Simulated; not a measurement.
# K on Ni(100): change of the work function, part 3 of 5

How does one ordered layer of K (hollow site) change the work function of Ni(100), and what dipole does each adsorbate carry?

Plane-wave DFT, PBE, built-in PAW.

So far, work function, upper face (eV): step 2 (the clean slab) 4.88; step 3 (17 atoms, coverage 0.25 ML, cell 2x2) 1.84.

### Step 4. Work function against coverage

This step: plane-wave DFT, PBE, built-in PAW; work function against coverage.

The runs are now put side by side.

This step gave:

- work function of the clean face: 4.883 eV
- largest change of the work function: -3.043 eV

The work function of the covered face by coverage:

```tsv
coverage (adsorbates/nm²)	work function of the covered face (eV)
0.00	4.88
4.04	1.84
```

The dipole per adsorbate comes from the change of the cell's dipole. Coverage, by row:

```tsv
coverage (1/nm²)	coverage (ML)	work function (eV)	change (eV)	dipole per adsorbate, positive end outwards (debye)	mean height of the added atoms over the highest substrate atom (Å)
4.035	0.25	1.84	-3.043	2.013	2.696
```

### Step 5. The slab at 0.25 ML, atoms frozen

This step: plane-wave DFT, PBE, built-in PAW.

To see where the charge goes, the covered slab, the bare substrate and the adsorbate layer are each run at the same frozen positions and on the same grid.

Input file input.yaml:

```yaml
crystal:
  lattice:
    - [4.9780317396, 0.0, 0.0]
    - [0.0, 4.9780317396, 0.0]
    - [0.0, 0.0, 26.183726464]
  atoms:
    - { symbol: Ni, position: [0.25, 0.25, 0.3437249473], spin: 0.7 }
    - { symbol: Ni, position: [0.0, 0.0, 0.4109422704], spin: 0.7 }
    - { symbol: Ni, position: [0.25, 0.25, 0.4792766919], spin: 0.7 }
    - { symbol: Ni, position: [-0.0011038474, -0.0011038474, 0.5441004409], spin: 0.7 }
    - { symbol: Ni, position: [0.25, 0.75, 0.3437249473], spin: 0.7 }
    - { symbol: Ni, position: [0.0, 0.5, 0.4109422704], spin: 0.7 }
    - { symbol: Ni, position: [0.25, 0.75, 0.4790590255], spin: 0.7 }
    - { symbol: Ni, position: [-0.0011038474, 0.5011038474, 0.5441004409], spin: 0.7 }
    - { symbol: Ni, position: [0.75, 0.25, 0.3437249473], spin: 0.7 }
    - { symbol: Ni, position: [0.5, 0.0, 0.4109422704], spin: 0.7 }
    - { symbol: Ni, position: [0.75, 0.25, 0.4790590255], spin: 0.7 }
    - { symbol: Ni, position: [0.5011038474, -0.0011038474, 0.5441004409], spin: 0.7 }
    - { symbol: Ni, position: [0.75, 0.75, 0.3437249473], spin: 0.7 }
    - { symbol: Ni, position: [0.5, 0.5, 0.4109422704], spin: 0.7 }
    - { symbol: Ni, position: [0.75, 0.75, 0.4786734365], spin: 0.7 }
    - { symbol: Ni, position: [0.5011038474, 0.5011038474, 0.5441004409], spin: 0.7 }
    - { symbol: K, position: [0.25, 0.25, 0.6470750913] }
magnetization:
  spin_polarized: true
kpoints:
  mp_grid: { grid: [6, 6, 1] }
hamiltonian:
  xc: pbe
scf:
  occupations: { method: fermi_dirac, width: 0.1 }
  convergence: { dr2_threshold: 1.0e-08 }
efield:
  axis: 3
  dipole_correction: true
  ramp_position: 0.97
  ramp_width: 0.06
output:
  write_potential: true
  write_density: true
  volumetric_format: npy
```

Command:

```
> dft run input.yaml --threads 4 --pin off --max-ram 12288MiB --backend cpu --events-out ev --progress --plain --runs-dir out
```

Numbers of over 12 decimals in the logs are rounded to 6 here.

Output:

```text
[...]
Crystal: 17 atoms, lattice volume = 648.854 Å³
Basis set: ecut = 420 eV, 12731 PW (Γ)
Bands: 185, of which v1, the nominal top of the filled ones, is band 149 counted from 1 (148 counted from 0)
Symmetry: 8 space group operations
k-points: 10 of 36
[...]
Starting moments: Σ|m| = 11.2 μB on 16 of 17 sites
[...]
SCF iter   1: F=—  HF=-94953.116062 eV  |F-HF|=—  |Δ(HF+E_count)|=         —  Δρ=2.62e-2 (↑2.06e-2 ↓2.62e-2)  dr2=2.13e1  dr2_m=2.40e0  M=13.146 μB ∫|m|=13.767 μB  β_m=1.00  ethr=3.10e-3  p=-0.000 e·Å  D=-9.64e-7 V/Å  ΔV_dip=0.00 eV  dr2_dipole=6.33e-1  V_vac-E_F(+/−)=7.04/7.04 eV  ⟨swp⟩=10.7  Hψ=19369  notcnv=0  defer=223
[...]
SCF iter  19: F=-94967.816281 eV  HF=-94967.816281 eV  |F-HF|=6.96e-9  |Δ(HF+E_count)|=   1.06e-9  Δρ=7.16e-7 (↑1.67e-7 ↓7.16e-7)  dr2=7.31e-9  dr2_m=5.61e-10  M=10.634 μB ∫|m|=12.183 μB  ethr=1.17e-12  p=0.419 e·Å  D=1.17e-1 V/Å  ΔV_dip=-3.06 eV  dr2_dipole=3.17e-10  V_vac-E_F(+/−)=1.84/4.90 eV  ⟨swp⟩=14.8  Hψ=17562  notcnv=0
SCF 1 converged in 19 iterations: F = -94967.816281 eV  dr2 = 7.31e-9
[...]
SCF converged after 19 iterations
Magnetization: 10.6345 μB (153.8172 up, 143.1828 down)
Absolute magnetization: 12.1947 μB (∫|ρ↑−ρ↓|, with the PAW one-centre terms)
[...]
Per-site moments (μB) at R_I (Å): [(0.764227, 1.026719), (0.692898, 1.026719), (0.687826, 1.010914), (0.685163, 1.010243), (0.765925, 1.026719), (0.692898, 1.026719), (0.679115, 1.010243), (0.685163, 1.010243), (0.765925, 1.026719), (0.692898, 1.026719), (0.679115, 1.010243), (0.685163, 1.010243), (0.764331, 1.026719), (0.692898, 1.026719), (0.679012, 1.010844), (0.685163, 1.010243), (-0.00957156, 1.329942)]
Free energy (F): -94967.816281 eV
[...]
Internal energy: -94966.862474 eV  (E = F + TS)
E sigma→0 (E₀):  -94967.339378 eV
Entropy (-TS):   -0.953808 eV (-56.106 meV/atom)
Fermi energy:    2.951674 eV
Dipole field:    D = 0.116796 V/Å  (p = 0.418805 e·Å, saw-weighted, corrected)
Work function:   Φ+ = 1.8417 eV   Φ− = 4.8999 eV
[...]
--- Band table (eV; the first three rows and the last of 20) ---
  k-point 0 ↑: bands = [... 145 lower, 2.4001, 2.4050, 2.4050, 2.4844, 2.5142, 2.7548, 2.7751, 3.2409, ... 32 higher]
  k-point 1 ↑: bands = [... 145 lower, 2.3611, 2.3727, 2.3957, 2.4141, 2.4330, 2.6146, 2.6367, 2.7413, ... 32 higher]
  k-point 2 ↑: bands = [... 145 lower, 2.2831, 2.3378, 2.3403, 2.3407, 2.3833, 2.4293, 2.4314, 2.4537, ... 32 higher]
  k-point 9 ↓: bands = [... 145 lower, 2.7729, 2.7770, 2.7801, 3.2303, 3.2303, 3.2316, 3.2364, 3.3346, ... 32 higher]
```

The job ended after 3.4 min (4 threads of Arm Neoverse V1, shared host; peak memory 3.8 GiB).

Numbers from this step:

```
energy at zero smearing        : -94967.3394 eV
work function, upper face      : 1.842 eV
dipole along the normal        : 0.4188 e·Å
step between the vacuum levels : -3.058 eV
```

The work function of the upper face is 1.84 eV.

### Step 6. The substrate of the 0.25 ML cell alone

System of this step: K/Ni(100), substrate alone, atoms held. The cell holds 16 atoms: 16 Ni. Cell: a = 4.978 Å, b = 4.978 Å, c = 26.184 Å, α = 90.0°, β = 90.0°, γ = 90.0°. Vacuum lies along c.

The second part, atoms unmoved.

input.yaml, the sections that differ from step 5:

```yaml
crystal:
  lattice:
    - [4.9780317396, 0.0, 0.0]
    - [0.0, 4.9780317396, 0.0]
    - [0.0, 0.0, 26.183726464]
  atoms:
    - { symbol: Ni, position: [0.25, 0.25, 0.3437249473], spin: 0.76 }
    - { symbol: Ni, position: [0.0, 0.0, 0.4109422704], spin: 0.69 }
    - { symbol: Ni, position: [0.25, 0.25, 0.4792766919], spin: 0.69 }
    - { symbol: Ni, position: [-0.0011038474, -0.0011038474, 0.5441004409], spin: 0.69 }
    - { symbol: Ni, position: [0.25, 0.75, 0.3437249473], spin: 0.77 }
    - { symbol: Ni, position: [0.0, 0.5, 0.4109422704], spin: 0.69 }
    - { symbol: Ni, position: [0.25, 0.75, 0.4790590255], spin: 0.68 }
    - { symbol: Ni, position: [-0.0011038474, 0.5011038474, 0.5441004409], spin: 0.69 }
    - { symbol: Ni, position: [0.75, 0.25, 0.3437249473], spin: 0.77 }
    - { symbol: Ni, position: [0.5, 0.0, 0.4109422704], spin: 0.69 }
    - { symbol: Ni, position: [0.75, 0.25, 0.4790590255], spin: 0.68 }
    - { symbol: Ni, position: [0.5011038474, -0.0011038474, 0.5441004409], spin: 0.69 }
    - { symbol: Ni, position: [0.75, 0.75, 0.3437249473], spin: 0.76 }
    - { symbol: Ni, position: [0.5, 0.5, 0.4109422704], spin: 0.69 }
    - { symbol: Ni, position: [0.75, 0.75, 0.4786734365], spin: 0.68 }
    - { symbol: Ni, position: [0.5011038474, 0.5011038474, 0.5441004409], spin: 0.69 }
# magnetization, kpoints, hamiltonian, scf, efield, output: as in step 5
```

Output:

```text
[...]
Crystal: 16 atoms, lattice volume = 648.854 Å³
Basis set: ecut = 420 eV, 12731 PW (Γ)
Bands: 180, of which v1, the nominal top of the filled ones, is band 144 counted from 1 (143 counted from 0)
Symmetry: 8 space group operations
k-points: 10 of 36
[...]
Starting moments: Σ|m| = 11.31 μB on 16 of 16 sites
[...]
SCF iter   1: F=—  HF=-93413.810687 eV  |F-HF|=—  |Δ(HF+E_count)|=         —  Δρ=2.94e-2 (↑2.10e-2 ↓2.94e-2)  dr2=1.53e1  dr2_m=2.92e0  M=13.709 μB ∫|m|=14.312 μB  β_m=1.00  ethr=3.10e-3  p=-0.000 e·Å  D=-9.62e-7 V/Å  ΔV_dip=0.00 eV  dr2_dipole=4.87e-4  V_vac-E_F(+/−)=7.06/7.06 eV  ⟨swp⟩=11.9  Hψ=18608  notcnv=0  defer=130
[...]
SCF iter  19: F=-93429.004456 eV  HF=-93429.004456 eV  |F-HF|=4.82e-9  |Δ(HF+E_count)|=  7.13e-10  Δρ=5.04e-7 (↑1.04e-7 ↓5.04e-7)  dr2=4.46e-9  dr2_m=2.46e-10  M=10.999 μB ∫|m|=12.487 μB  ethr=1.00e-12  p=0.000 e·Å  D=5.07e-5 V/Å  ΔV_dip=-0.00 eV  dr2_dipole=6.36e-10  V_vac-E_F(+/−)=4.88/4.88 eV  ⟨swp⟩=15.6  Hψ=15231  notcnv=0
SCF 1 converged in 19 iterations: F = -93429.004456 eV  dr2 = 4.46e-9
[...]
SCF converged after 19 iterations
Magnetization: 10.9993 μB (149.4996 up, 138.5004 down)
Absolute magnetization: 12.4989 μB (∫|ρ↑−ρ↓|, with the PAW one-centre terms)
[...]
Per-site moments (μB) at R_I (Å): [(0.762518, 1.026719), (0.693468, 1.026719), (0.696219, 1.010914), (0.758883, 1.010243), (0.763061, 1.026719), (0.693468, 1.026719), (0.696389, 1.010243), (0.758883, 1.010243), (0.763061, 1.026719), (0.693468, 1.026719), (0.696389, 1.010243), (0.758883, 1.010243), (0.763399, 1.026719), (0.693468, 1.026719), (0.696426, 1.010844), (0.758883, 1.010243)]
Free energy (F): -93429.004456 eV
[...]
Internal energy: -93428.041542 eV  (E = F + TS)
E sigma→0 (E₀):  -93428.522999 eV
Entropy (-TS):   -0.962913 eV (-60.182 meV/atom)
Fermi energy:    1.361247 eV
Dipole field:    D = 0.000032 V/Å  (p = 0.000114 e·Å, saw-weighted, corrected)
Work function:   Φ+ = 4.8827 eV   Φ− = 4.8835 eV
[...]
--- Band table (eV; the first three rows and the last of 20) ---
  k-point 0 ↑: bands = [... 140 lower, 0.7861, 0.8050, 0.8050, 0.8822, 0.9186, 1.1366, 1.1659, 1.4717, ... 32 higher]
  k-point 1 ↑: bands = [... 140 lower, 0.7500, 0.7578, 0.7723, 0.8000, 0.8226, 0.8286, 1.0040, 1.0253, ... 32 higher]
  k-point 2 ↑: bands = [... 140 lower, 0.6748, 0.6881, 0.7386, 0.7387, 0.7396, 0.7806, 0.8256, 0.8366, ... 32 higher]
  k-point 9 ↓: bands = [... 140 lower, 1.1932, 1.1951, 1.1951, 1.1998, 1.6479, 1.6510, 1.6510, 1.6542, ... 32 higher]
```

Elapsed: 3.2 min, on 4 threads; peak memory 3.8 GiB; 12 min of CPU time.

This step gave:

- energy at zero smearing: -93428.5230 eV
- total moment: 11.00 μB
- work function, upper face: 4.883 eV
- dipole along the normal: 1.14e-4 e·Å

Site moment by atom:

```tsv
atom	site moment (μB)
Ni1	0.763
Ni2	0.693
Ni3	0.696
Ni4	0.759
Ni5	0.763
Ni6	0.693
Ni7	0.696
Ni8	0.759
Ni9	0.763
Ni10	0.693
Ni11	0.696
Ni12	0.759
Ni13	0.763
Ni14	0.693
Ni15	0.696
Ni16	0.759
```

The work function of the upper face is 4.88 eV.

### Step 7. The adsorbate layer of the 0.25 ML cell alone

System of this step: K/Ni(100), adsorbate layer alone, atoms held. The cell holds 1 atom: 1 K. Its edges and angles: a = 4.978 Å, b = 4.978 Å, c = 26.184 Å, α = 90.0°, β = 90.0°, γ = 90.0°. Vacuum lies along c.

The third part; a free layer of atoms may carry a moment, so spin is on.

input.yaml, the sections that differ from step 6:

```yaml
crystal:
  lattice:
    - [4.9780317396, 0.0, 0.0]
    - [0.0, 4.9780317396, 0.0]
    - [0.0, 0.0, 26.183726464]
  atoms:
    - { symbol: K, position: [0.25, 0.25, 0.6470750913], spin: 1.0 }
# magnetization, kpoints, hamiltonian, scf, efield, output: as in step 6
```

Output:

```text
[...]
Crystal: 1 atoms, lattice volume = 648.854 Å³
Basis set: ecut = 420 eV, 12731 PW (Γ)
Bands: 9, of which v1, the nominal top of the filled ones, is band 5 counted from 1 (4 counted from 0)
Symmetry: 8 space group operations
k-points: 10 of 36
[...]
Starting moments: Σ|m| = 1 μB on 1 of 1 site
[...]
SCF iter   2: F=—  HF=-1537.333952 eV  |F-HF|=—  |Δ(HF+E_count)|=   1.04e-1  Δρ=6.11e-3 (↑6.11e-3 ↓5.75e-3)  dr2=2.05e-2  dr2_m=2.08e-1  M=0.068 μB ∫|m|=0.080 μB  β_m=0.30  ethr=3.63e-4  p=0.000 e·Å  D=1.47e-6 V/Å  ΔV_dip=-0.00 eV  dr2_dipole=5.81e-11  V_vac-E_F(+/−)=2.67/2.67 eV  ⟨swp⟩=2.2  Hψ=234  notcnv=0  κ⁻¹=1.0e0(r=1)
[...]
spin=Collinear: Resta preconditioning applied to the charge; magnetization (m = ρ↑ − ρ↓) channel mixes plain (no charge-response kernel on spin).
SCF iter   3: F=—  HF=-1537.389335 eV  |F-HF|=—  |Δ(HF+E_count)|=   5.54e-2  Δρ=4.35e-3 (↑4.07e-3 ↓4.35e-3)  dr2=3.88e-3  dr2_m=1.05e-1  M=0.054 μB ∫|m|=0.063 μB  β_m=0.30  ethr=2.27e-4  p=-0.000 e·Å  D=-1.40e-6 V/Å  ΔV_dip=0.00 eV  dr2_dipole=1.36e-10  V_vac-E_F(+/−)=2.61/2.61 eV  ⟨swp⟩=2.5  Hψ=283  notcnv=0  κ⁻¹=1.3e-2(r=2)
[...]
SCF iter   8: F=—  HF=-1537.441564 eV  |F-HF|=—  |Δ(HF+E_count)|=   1.72e-3  Δρ=7.76e-4 (↑7.76e-4 ↓7.76e-4)  dr2=3.99e-9  dr2_m=3.58e-3  M=0.021 μB ∫|m|=0.022 μB  β_m=0.37  ethr=1.11e-10  p=0.000 e·Å  D=2.41e-6 V/Å  ΔV_dip=-0.00 eV  dr2_dipole=9.53e-13  V_vac-E_F(+/−)=2.52/2.52 eV  ⟨swp⟩=5.5  Hψ=1217  notcnv=0
[...]
spin-set hold released at iteration 8 (site moments contracting): the magnetisation degrees of freedom join the quasi-Newton model from the next iteration; the mixer history was flushed
SCF iter   9: F=—  HF=-1537.442602 eV  |F-HF|=—  |Δ(HF+E_count)|=   1.04e-3  Δρ=5.05e-4 (↑5.05e-4 ↓5.05e-4)  dr2=3.45e-9  dr2_m=1.52e-3  M=0.017 μB ∫|m|=0.018 μB  β_m=0.70  ethr=4.43e-11  p=0.000 e·Å  D=2.24e-6 V/Å  ΔV_dip=-0.00 eV  dr2_dipole=2.26e-14  V_vac-E_F(+/−)=2.52/2.52 eV  ⟨swp⟩=7.7  Hψ=1038  notcnv=0  κ⁻¹=1.0e0(r=1)
density mixer auto → broyden: gapped, with many states about μ (density of states about μ 0.81 of a free-electron gas's, 22 screened modes)
SCF iter  10: F=—  HF=-1537.443404 eV  |F-HF|=—  |Δ(HF+E_count)|=   8.02e-4  Δρ=1.29e-5 (↑1.29e-5 ↓1.29e-5)  dr2=1.69e-9  dr2_m=9.90e-7  M=0.006 μB ∫|m|=0.006 μB  β_m=0.63  ethr=3.84e-11  p=0.000 e·Å  D=2.17e-6 V/Å  ΔV_dip=-0.00 eV  dr2_dipole=2.75e-14  V_vac-E_F(+/−)=2.53/2.53 eV  ⟨swp⟩=7.7  Hψ=1047  notcnv=0  κ⁻¹=1.1e-4(r=2)
[...]
SCF iter  14: F=-1537.443424 eV  HF=-1537.443424 eV  |F-HF|=1.41e-10  |Δ(HF+E_count)|=   5.13e-9  Δρ=2.82e-8 (↑2.81e-8 ↓2.82e-8)  dr2=2.32e-13  dr2_m=4.70e-12  M=0.000 μB ∫|m|=0.000 μB  ethr=1.00e-12  p=0.000 e·Å  D=2.21e-6 V/Å  ΔV_dip=-0.00 eV  dr2_dipole=4.02e-16  V_vac-E_F(+/−)=2.53/2.53 eV  ⟨swp⟩=2.5  Hψ=360  notcnv=0
SCF 1 converged in 14 iterations: F = -1537.443424 eV  dr2 = 2.32e-13
[...]
WARN: the starting moments were not kept: the SCF closed with an absolute magnetisation of 3.0e-6 μB, where they sum to 1 μB in size (1 site). That is at most 0.1 of that sum. Measured as dr2_m measures the in/out step, that magnetisation stands 4.7e-13 eV from none, at or under the dr2_threshold of 1.0e-8 eV: it is no larger than a step whose dr2_m would equal this threshold. The system may hold no moment; this SCF  [...]
[...]
this state was not tested for a lower state beside it, because the mixer in use, unlike msr1, does not test its closes by its own steps (another_mixer; see scf.mixing.algorithm and scf.lower_state_search)
SCF converged after 14 iterations
Magnetization: 0.0000 μB (4.5000 up, 4.5000 down)
Absolute magnetization: 0.0000 μB (∫|ρ↑−ρ↓|, with the PAW one-centre terms)
[...]
Per-site moments (μB) at R_I (Å): [(2.023055283067093e-7, 2.053438092585)]
Free energy (F): -1537.443424 eV
[...]
Internal energy: -1537.406496 eV  (E = F + TS)
E sigma→0 (E₀):  -1537.424960 eV
Entropy (-TS):   -0.036929 eV (-36.929 meV/atom)
Fermi energy:    -1.988589 eV
Dipole field:    D = 0.000002 V/Å  (p = 0.000008 e·Å, saw-weighted, corrected)
Work function:   Φ+ = 2.5255 eV   Φ− = 2.5256 eV
[...]
--- Band table (eV; the first three rows and the last of 20) ---
[...]
```

Wall time 7.5 s (4 threads); peak memory 0.75 GiB.

Numbers from this step:

```
energy at zero smearing   : -1537.4250 eV
work function, upper face : 2.525 eV
dipole along the normal   : 7.87e-6 e·Å
```

At this spacing and smearing the free layer keeps no moment.

### Step 8. Density difference at 0.25 ML

This step: plane-wave DFT, PBE, built-in PAW; density difference on adsorption.

The densities of the parts are taken from that of the whole and averaged over planes; the first moment of what is left gives the step in the potential.

This step gave:

```yaml
largest_charge_moved: 0.009282 e/Å²
potential_step_from_the_moved_charge: -3.056 eV
```

Planar mean, whole system less its parts. Table of electron density difference by z:

z (Å), electron density difference (e/Å³) and a bar from the least value:
```
        5     0.0000 #########
        6     0.0000 #########
        7     0.0000 #########
        8     0.0000 #########
        9     0.0000 #########
       10     0.0001 #########
       11     0.0000 #########
       12    -0.0002 ########
       13    -0.0001 ########
       14    -0.0028 ###
       15     0.0101 ##############################
       16     0.0033 ################
       17    -0.0040 
       18    -0.0031 ##
       19    -0.0017 #####
       20    -0.0002 ########
       21     0.0001 #########
       22     0.0000 #########
       23     0.0000 #########
       24     0.0000 #########
       25     0.0000 #########
```

Planar mean, whole system less its parts. Electrons moved below z against z:

```tsv
z (Å)	electrons moved below z (e/Å²)
5	4.0e-7
6	3.2e-6
7	2.1e-5
8	6.4e-5
9	1.2e-5
10	-3.4e-5
11	-1.8e-5
12	-5.2e-5
13	-1.2e-4
14	-0.00160
15	-4.1e-4
16	0.00922
17	0.00621
18	0.00314
19	5.6e-4
20	-1.1e-4
21	-1.0e-4
22	-4.1e-5
23	-1.2e-5
24	-3.0e-6
25	-4.8e-7
```

(Continued in part 4 of 5.)

[Logs are printed without paths, hosts, clocks, repeated set-up lines and the standing remarks that a program may print on its own settings, such as how far it seeks lower states.]

[Hosts, paths, dates, database ids (printed as entryN), source tags and the programs' standing remarks are cut or masked in the printed files.]

[Maps of the electrostatic potential energy from the program leave out the sawtooth potential of an applied field or a dipole correction, so their vacuum need not be flat; planar profiles and work functions include it.]
